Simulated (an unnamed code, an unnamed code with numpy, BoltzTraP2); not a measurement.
**Strain and the band edges of Sr2SeO (invented, started as CuAu-ordered zincblende)**

Wanted: volume and shear deformation potentials of Sr2SeO (invented, started as CuAu-ordered zincblende), with elastic constants from the same runs. The cell was relaxed beforehand at this level; its volume lies 32.1 % under that of the starting entry.

Calculated with the unnamed code; DFT LDA, scalar-relativistic, plane waves, PAW.

Most raw output is cut from this account.

### Step 1. The structure

It takes space group P-4m2 (No. 115, tetragonal). Conventional cell: a = 4.831 Å, b = 4.831 Å, c = 4.060 Å, α = 90.00°, β = 90.00°, γ = 90.00°. O has 4 Sr at 2.42 Å nearest. Se has 8 Sr at 3.15 to 3.16 Å nearest. Sr has 2 O at 2.42 Å and 4 Se at 3.15 to 3.16 Å nearest. Farther neighbours and most contacts between anions are not listed.

### Step 2. Tighter thresholds

The runs that follow take small differences, which need a base closer to rest than an ordinary relaxation gives.

File input.yaml:

```yaml
crystal:
  lattice:
    - [4.8314767782, 0.0, 0.0]
    - [0.0, 4.8314767782, 0.0]
    - [0.0, 0.0, 4.0602293591]
  atoms:
    - { symbol: O, position: [0.0, 0.0, 0.0] }
    - { symbol: Se, position: [0.5, 0.5, 0.5] }
    - { symbol: Sr, position: [0.0, 0.5, 0.001549228] }
    - { symbol: Sr, position: [0.5, 0.0, 0.998450772] }
kpoints:
  mp_grid: { grid: [6, 6, 8] }
hamiltonian:
  xc: lda
scf:
  occupations: { method: fixed }
output:
  forces: true
  stress: true
  eigenvalues: true
  write_density: true
  write_potential: true
  elf: true
  volumetric_format: npy
relax:
  adjacent_minimum: "off"
  f_tol: 0.001
  max_steps: 60
  cell: { stress_tol: 0.01 }
```

The run is started by

```bash
$ dft run input.yaml --threads 2 --pin off --max-ram 5120MiB --backend cpu --events-out ev --progress --plain --runs-dir out
```

Wall time 27 s (2 threads of Intel Xeon Platinum 8559C (Emerald Rapids), shared host); peak memory 0.47 GiB.

Relaxation path:

```
step  energy less that of the first step (eV)  largest force component (eV/Å)  pressure (GPa)  volume (Å³)
   1                                   0.0000                          0.0003            0.02        94.78
   2                                   0.0000                          0.0004           -0.02        94.78
   3                                   0.0000                          0.0004            0.00        94.77
   4                                   0.0000                          0.0004            0.00        94.77
   5                                   0.0000                          0.0001            0.00        94.77
   6                                   0.0000                          0.0000            0.01        94.76
  7*                                   0.0000                          0.0000            0.01        94.76
```

Relaxation steps marked * repeat the geometry before them on a plane-wave basis chosen anew for their cell, so energy and pressure can jump there.

The run keeps the 8 symmetry operations that it works with, so distortions that break them were not tested.

```
     cell as run  before  after  change
           a (Å)   4.831  4.833  +0.0 %
           b (Å)   4.831  4.833  +0.0 %
           c (Å)   4.060  4.057  -0.1 %
volume (Å³/atom)   23.69  23.69  -0.0 %
```

Final coordinates:

```xyz
4
Lattice="4.8327 0.0000 0.0000 0.0000 4.8327 0.0000 0.0000 0.0000 4.0573" Properties=species:S:1:pos:R:3 pbc="T T T"
O     0.0000    0.0000    0.0000
Se    2.4164    2.4164    2.0287
Sr    0.0000    2.4164   -0.0003
Sr    2.4164    0.0000    4.0576
```

This step gave:

* free energy: -12833.6175 eV
* pressure: 0.006351 GPa
* energy per atom: -3208.4044 eV
* volume per atom: 23.69 Å³
* VBM k: 0, 0, 0
* CBM k: 0, 0, 0
* gap on the ground-state mesh: 1.595 eV
* direct gap on the ground-state mesh: 1.595 eV

The cell shrank by 0.0 % in volume. First to last step the energy falls by 0.000 eV, across changes of basis; the largest move, 0.007 Å, is that of Sr4 and 1 other atom alike.

### Step 3. Curvature at the band edges

The curvature is taken from levels at small steps around each extremum, in 13 directions and at two step lengths.

File input.yaml:

```yaml
crystal:
  lattice:
    - [4.8327060854, 0.0, 0.0]
    - [0.0, 4.8327060854, 0.0]
    - [0.0, 0.0, 4.0573022502]
  atoms:
    - { symbol: O, position: [0.0, 0.0, 0.0] }
    - { symbol: Se, position: [0.5, 0.5, 0.5] }
    - { symbol: Sr, position: [0.0, 0.5, -6.9929e-05] }
    - { symbol: Sr, position: [0.5, 0.0, 1.000069929] }
kpoints:
  mp_grid: { grid: [6, 6, 8] }
hamiltonian:
  xc: lda
scf:
  occupations: { method: gaussian, width: 0.01 }
  n_extra_bands: 10
output:
  eigenvalues: true
  eigenstates:
    kpoints:
      - [0.0, 0.0, 0.0]
      - [0.006153192, 0.0, 0.0]
      - [0.0, 0.006153192, 0.0]
      - [0.0, 0.0, 0.005165918]
      - [0.004350964, 0.004350964, 0.0]
      - [0.004350964, -0.004350964, 0.0]
      - [0.004350964, 0.0, 0.003652855]
      - [0.004350964, 0.0, -0.003652855]
      [... 151 more points cut here ...]
checkpoint:
  read: start.run
  write: ck
  compress: false
  write_wavefunctions: false
  write_every: 100000
```

The job ended after 17 s (2 threads; peak memory 0.54 GiB; 34 s of CPU time).

Numbers from this step:

```yaml
gap: 1.595 eV
least_direct_gap_at_the_extrema: 1.595 eV
```

Principal masses from central differences at 0.008 and 0.03 1/Å; none where several bands meet, where no mass tensor could be fitted or where the gap at the point is too small for a parabola. Band extrema:

```
      band  point  k1  k2    k3  valleys in the zone  degeneracy  E - E_VBM (eV)  direct gap there (eV)  m1 (m_e)  m2 (m_e)  m3 (m_e)  DOS mass of one valley (m_e)  conductivity mass (m_e)  non-parabolicity (1/eV)
conduction      Γ   0   0     0                    1           1           1.595                  1.595     0.199     0.608     0.608                         0.419                    0.361                        -
   valence      Γ   0   0     0                    1           2               0                  1.595         -         -         -                             -                        -                        -
   valence      Z   0   0  -0.5                    1           2         -0.0384                  3.379         -         -         -                             -                        -                        -
```

The refined gap is 1.595 eV, within a few meV of the value on the ground-state mesh.

### Step 4. Strained cell: uniform, +0.5 %

Uniform scaling of the cell gives the volume potentials and the stiffness against it.

The cell differs from the one that the last finished run ended in (a 4.833 → 4.857 Å, b 4.833 → 4.857 Å, c 4.057 → 4.078 Å).

File input.yaml:

```yaml
crystal:
  lattice:
    - [4.8568696159, 0.0, 0.0]
    - [0.0, 4.8568696159, 0.0]
    - [0.0, 0.0, 4.0775887615]
  atoms:
    - { symbol: O, position: [0.0, 0.0, 0.0] }
    - { symbol: Se, position: [0.5, 0.5, 0.5] }
    - { symbol: Sr, position: [0.0, 0.5, -6.9929e-05] }
    - { symbol: Sr, position: [0.5, 0.0, 1.000069929] }
kpoints:
  mp_grid: { grid: [6, 6, 6] }
hamiltonian:
  xc: lda
scf:
  occupations: { method: gaussian, width: 0.01 }
  n_extra_bands: 8
output:
  forces: true
  stress: true
  eigenvalues: true
  eigenstates: { kpoints: [[0.0, 0.0, 0.0], [0.0, 0.0, 0.0]] }
  write_potential: true
  volumetric_format: npy
relax:
  adjacent_minimum: "off"
  f_tol: 0.002
  max_steps: 30
```

Run time: 6.4 s. Hardware: 2 threads; peak memory 0.46 GiB; 12 s of CPU time.

Hardly anything moved in the relaxation; the energy changed by under 0.2 meV an atom.

From the run's Fermi level; bands 1 to 21 are filled. Levels at the listed points:

```
k1  k2  k3  band 19 (eV)  band 20 (eV)  band 21 (eV)  band 22 (eV)  band 23 (eV)  band 24 (eV)
 0   0   0       -0.8693       -0.8177       -0.8177        0.8177         1.883         2.057
 0   0   0       -0.8693       -0.8177       -0.8177        0.8177         1.883         2.057
```

The pressure is -0.91 GPa.

### Step 5. Strained cell: uniform, -0.5 %

The opposite sign, so that central differences cancel the even orders.

The cell differs from the one that the last finished run ended in (a 4.857 → 4.809 Å, b 4.857 → 4.809 Å, c 4.078 → 4.037 Å).

input.yaml, as its differences from that of step 4:

```diff
@@ -2,5 +2,5 @@
   lattice:
-    - [4.8568696159, 0.0, 0.0]
-    - [0.0, 4.8568696159, 0.0]
-    - [0.0, 0.0, 4.0775887615]
+    - [4.808542555, 0.0, 0.0]
+    - [0.0, 4.808542555, 0.0]
+    - [0.0, 0.0, 4.037015739]
   atoms:
```

It took 7.1 s on 2 threads; peak memory 0.44 GiB.

Hardly anything moved in the relaxation; the energy changed by under 0.2 meV an atom.

From the run's Fermi level; bands 1 to 21 are filled. Levels at the listed points:

```
k1  k2  k3  band 19 (eV)  band 20 (eV)  band 21 (eV)  band 22 (eV)  band 23 (eV)  band 24 (eV)
 0   0   0       -0.8864       -0.7765       -0.7765        0.7764         2.054         2.067
 0   0   0       -0.8864       -0.7765       -0.7765        0.7764         2.054         2.067
```

The pressure is 0.99 GPa.

### Step 6. Strained cell: along x, +0.5 %

A stretch along x gives the potentials and stresses for that axis.

The cell differs from the one that the last finished run ended in (a 4.809 → 4.857 Å, b 4.809 → 4.833 Å, c 4.037 → 4.057 Å).

input.yaml, as its differences from that of step 5:

```diff
@@ -2,5 +2,5 @@
   lattice:
-    - [4.808542555, 0.0, 0.0]
-    - [0.0, 4.808542555, 0.0]
-    - [0.0, 0.0, 4.037015739]
+    - [4.8568696159, 0.0, 0.0]
+    - [0.0, 4.8327060854, 0.0]
+    - [0.0, 0.0, 4.0573022502]
   atoms:
```

Elapsed: 9.2 s, on 2 threads; peak memory 0.48 GiB; 18 s of CPU time.

No atom moved by 0.005 Å in the relaxation.

From the run's Fermi level; bands 1 to 21 are filled. Levels at the listed points:

```
k1  k2  k3  band 19 (eV)  band 20 (eV)  band 21 (eV)  band 22 (eV)  band 23 (eV)  band 24 (eV)
 0   0   0       -0.8765         -0.83        -0.798         0.798         1.938         2.045
 0   0   0       -0.8765         -0.83        -0.798         0.798         1.938         2.045
```

### Step 7. Strained cell: along x, -0.5 %

The cell differs from the one that the last finished run ended in (a 4.857 → 4.809 Å).

input.yaml, as its differences from that of step 6:

```diff
@@ -2,3 +2,3 @@
   lattice:
-    - [4.8568696159, 0.0, 0.0]
+    - [4.808542555, 0.0, 0.0]
     - [0.0, 4.8327060854, 0.0]
```

It took 9.9 s on 2 threads; peak memory 0.49 GiB; 19 s of CPU time.

Hardly anything moved in the relaxation; the energy changed by under 0.2 meV an atom.

From the run's Fermi level; bands 1 to 21 are filled. Levels at the listed points:

```
k1  k2  k3  band 19 (eV)  band 20 (eV)  band 21 (eV)  band 22 (eV)  band 23 (eV)  band 24 (eV)
 0   0   0       -0.8955       -0.8138       -0.7802        0.7802         1.992         2.051
 0   0   0       -0.8955       -0.8138       -0.7802        0.7802         1.992         2.051
```

### Step 8. Strained cell: along z, +0.5 %

A stretch along z gives the potentials and stresses for that axis.

The cell differs from the one that the last finished run ended in (a 4.809 → 4.833 Å, c 4.057 → 4.078 Å).

input.yaml, as its differences from that of step 7:

```diff
@@ -2,5 +2,5 @@
   lattice:
-    - [4.808542555, 0.0, 0.0]
+    - [4.8327060854, 0.0, 0.0]
     - [0.0, 4.8327060854, 0.0]
-    - [0.0, 0.0, 4.0573022502]
+    - [0.0, 0.0, 4.0775887615]
   atoms:
```

Elapsed: 5.7 s, on 2 threads; peak memory 0.44 GiB; 11 s of CPU time.

From the run's Fermi level; bands 1 to 21 are filled. Levels at the listed points:

```
k1  k2  k3  band 19 (eV)  band 20 (eV)  band 21 (eV)  band 22 (eV)  band 23 (eV)  band 24 (eV)
 0   0   0       -0.8873       -0.8005       -0.8005        0.8004         1.938         2.063
 0   0   0       -0.8873       -0.8005       -0.8005        0.8004         1.938         2.063
```

### Step 9. Strained cell: along z, -0.5 %

The same strain reversed: the difference of the two runs gives the linear term.

The cell differs from the one that the last finished run ended in (c 4.078 → 4.037 Å).

input.yaml, as its differences from that of step 8:

```diff
@@ -4,3 +4,3 @@
     - [0.0, 4.8327060854, 0.0]
-    - [0.0, 0.0, 4.0775887615]
+    - [0.0, 0.0, 4.037015739]
   atoms:
```

Elapsed: 6.7 s, on 2 threads; peak memory 0.44 GiB; 13 s of CPU time.

From the run's Fermi level; bands 1 to 21 are filled. Levels at the listed points:

```
k1  k2  k3  band 19 (eV)  band 20 (eV)  band 21 (eV)  band 22 (eV)  band 23 (eV)  band 24 (eV)
 0   0   0       -0.8673       -0.7943       -0.7943        0.7943         2.013         2.049
 0   0   0       -0.8673       -0.7943       -0.7943        0.7943         2.013         2.049
```

### Step 10. Deformation potentials

Levels of different cells share no zero. Differences between bands need none; single edges are taken against the potential at the nuclei and a deep semicore band.

This step: DFT LDA, scalar-relativistic, plane waves, PAW (unnamed code with numpy post-processing).

This step gave:

| Property | Result |
| --- | --- |
| modulus for uniform scaling (Voigt) | 63.3 GPa |
| conduction volume potential | 2.073 eV, from the deepest semicore band |
| valence volume potential | -0.675 eV, from the deepest semicore band |
| longitudinal constants | 153.2, 153.2, 85.1 GPa, along x, y and z of the run's Cartesian frame, ions relaxed |
| effective acoustic potentials | 2.13, 2.45 eV, electrons and holes, as the scattering model takes them: the volume part, with a shear part where a uniaxial potential or b and d were obtained; below cubic symmetry the r.m.s. over the strain directions that were run, each counted once |
| bulk modulus | 55.6 GPa |
| volume deformation potential of the gap | 2.748 eV, dE_gap/dlnV |
| pressure coefficient of the gap | -40.2 meV/GPa |

Central differences at +-0.005; hydro per unit volume strain; mean over a degenerate set; potential at the nuclei: smooth potential under a Gaussian of 0.2 Å, mean over atoms; neither reference gives absolute potentials. Deformation, by row:

```
strain        band  point  kx (Å⁻¹)  ky (Å⁻¹)  kz (Å⁻¹)  dE/d(strain), from the electrostatic potential at the nuclei (eV)  the same from the deepest semicore band (eV)  lowest branch less the mean (eV)  highest branch less the mean (eV)
 hydro  conduction      Γ         0         0         0                                                              3.947                                         2.073                                 -                                  -
 hydro     valence      Γ         0         0         0                                                              1.198                                        -0.675                                 0                                  0
    xx  conduction      Γ         0         0         0                                                              5.062                                             3                                 -                                  -
    xx     valence      Γ         0         0         0                                                              1.577                                        -0.485                            -3.279                              3.279
    zz  conduction      Γ         0         0         0                                                              1.705                                         0.221                                 -                                  -
    zz     valence      Γ         0         0         0                                                              0.474                                         -1.01                                 0                                  0
```

One per cent more volume, by uniform scaling, moves the gap of 1.60 eV by +27 meV.

### Step 11. Outcome

```json
{"modulus for uniform scaling (Voigt)": "63.3 GPa", "conduction volume potential": "2.073 eV, from the deepest semicore band", "valence volume potential": "-0.675 eV, from the deepest semicore band", "longitudinal constants": "153.2, 153.2, 85.1 GPa, along x, y and z of the run's Cartesian frame, ions relaxed", "effective acoustic potentials": "2.13, 2.45 eV, electrons and holes, as the scattering model takes them: the volume part, with a shear part where a uniaxial potential or b and d were obtained; below cubic symmetry the r.m.s. over the strain directions that were run, each counted once", "bulk modulus": "55.6 GPa", "volume deformation potential of the gap": "2.748 eV, dE_gap/dlnV", "pressure coefficient of the gap": "-40.2 meV/GPa"}
```

The gap changes by 2.75 eV per unit of uniform volume strain, and by -40 meV per GPa of hydrostatic pressure. Uniform shrinking of the cell narrows the gap. Pressure strains the axes unevenly, so the pressure coefficient follows from the strain along each axis and is not the volume potential over the bulk modulus. Differences between bands need no reference. Shifts of a single edge depend on the reference, and neither one used here is absolute. Spin–orbit coupling is left out, which can shift and split bands of the heavier elements. The structure was built on a prototype and is not known to exist; its stability against other structures was not tested. Heavy hole masses rest on level differences of a few meV, which the changing plane-wave count disturbs at this cutoff; they can be off by a quarter. Below cubic symmetry pressure strains the axes unequally, so the pressure coefficient is built from the potentials along the axes and differs from −a/B. The relaxation ended in space group P4/mmm.

[Launcher and loader lines and one remark on files are left out of these logs.]

[Logs are printed without paths, hosts, clocks, repeated set-up lines and the standing remarks that a program may print on its own settings, such as how far it seeks lower states.]

[Hosts, paths, dates, database ids (printed as entryN), source tags and the programs' standing remarks are cut or masked in the printed files.]
